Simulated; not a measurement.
Entries from a set of simulations; values are calculated unless marked as measured.

### SrTiO3/SrZrO3 superlattice along [001] (80 atoms) in motion

The cell holds 80 atoms: 16 Sr, 4 Ti, 48 O and 12 Zr. Cell: a = 8.200 Å, b = 8.200 Å, c = 16.075 Å, α = 90.0°, β = 90.0°, γ = 90.0°. It derives from SrTiO3 and SrZrO3. cubic perovskite lattice with in-plane constant 4.1 A; 1 periods of SrTiO3 and 3 of SrZrO3 along [001], 2 x 2 in-plane cells; the two parts stretched along z by 0.9207 and 1.0; every coordinate displaced by a Gaussian of 0.03 A. Regions: SrTiO3, 20 atoms (4 Sr, 4 Ti and 12 O); SrZrO3, 60 atoms (12 Sr, 12 Zr and 36 O). The structure's axis is c.

- method: Kohn-Sham DFT, LDA, PAW (set soft_2), plane waves
- program: unnamed code
- settings of one run: cutoff 420 eV, 1×1×1 k-mesh, fixed occupations
- cost: 2 runs, 18 min in all on 4 threads of Arm Neoverse V2, shared host (the runs of this entry)
- notes: One k-point samples the zone, so gaps and level spacings can miss the band edges. The run spans 0.20 ps, too short for its means to be equilibrium values. The pressure of -4.8 GPa is that of one thermal frame at a volume set beforehand, without the kinetic term. The host structure and its lattice constant were typed by rule, without a check against the phase diagram.
- mean temperature, second half: 492.4 K
- temperature swing, second half: 48.76 K
- slope of the conserved energy against time, by least squares: -0.125 meV/atom/ps
- free energy per atom: -1757.9189 eV/atom
- density: 5.309 g/cm³
- pressure: -4.793 GPa
- r.m.s. force component: 0.6341 eV/Å
- spacing of highest filled and lowest empty level: 2.655 eV
- wall time of the 2 DFT runs: 18 min

Over the second half of 200 fs the temperature averages 492 K with swings of 49 K r.m.s. The conserved energy stays within 0.052 meV/atom, peak to peak. The mean temperature of 492 K lies well off the 400 K of the input, so the thermostat hasn't yet brought the run to equilibrium.

[Hosts, paths, dates, database ids (printed as entryN), source tags and the programs' standing remarks are cut or masked in the printed files.]
